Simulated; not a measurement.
The electronic bands computed for Rh wire along [100], 16 atoms a period.

Level of theory: DFT PBE, plane waves, PAW; bands of a perfect wire; PAW set soft_1. Settings: cutoff 420 eV, 1×1×23 k-mesh, Fermi-Dirac occupations, smearing width 0.05 eV, PAW set soft 1. The program's warnings: xc potential rough in thin density.

Electronic bands along the path, in eV, zero at the Fermi level; # counts the bands kept:

| point | #54 | #55 | #56 | #57 | #58 | #59 | #60 | #61 |
| --- | --- | --- | --- | --- | --- | --- | --- | --- |
| Γ | -0.16 | -0.15 | -0.15 | 0.11 | 0.12 | 0.13 | 0.21 | 0.28 |
| halfway | -0.19 | -0.10 | -0.06 | -0.06 | -0.04 | 0.05 | 0.08 | 0.08 |
| Z | -0.17 | -0.17 | -0.03 | -0.03 | 0.10 | 0.10 | 0.21 | 0.21 |

Describe the result.

Of the bands kept, 3 cross the Fermi level on this path. An even count of 272 valence electrons could fill 136 bands, but bands overlap in energy here, so the system is a metal.

Run time: 91 s on 4 threads of Intel Xeon Platinum 8375C at 2.90GHz (Ice Lake), shared host (SCF, bands and DOS, PBE, Rh, 16 atoms, k-mesh 1×1×23, cutoff 420 eV).

[Hosts, paths, dates, database ids (printed as entryN), source tags and the programs' standing remarks are cut or masked in the printed files.]
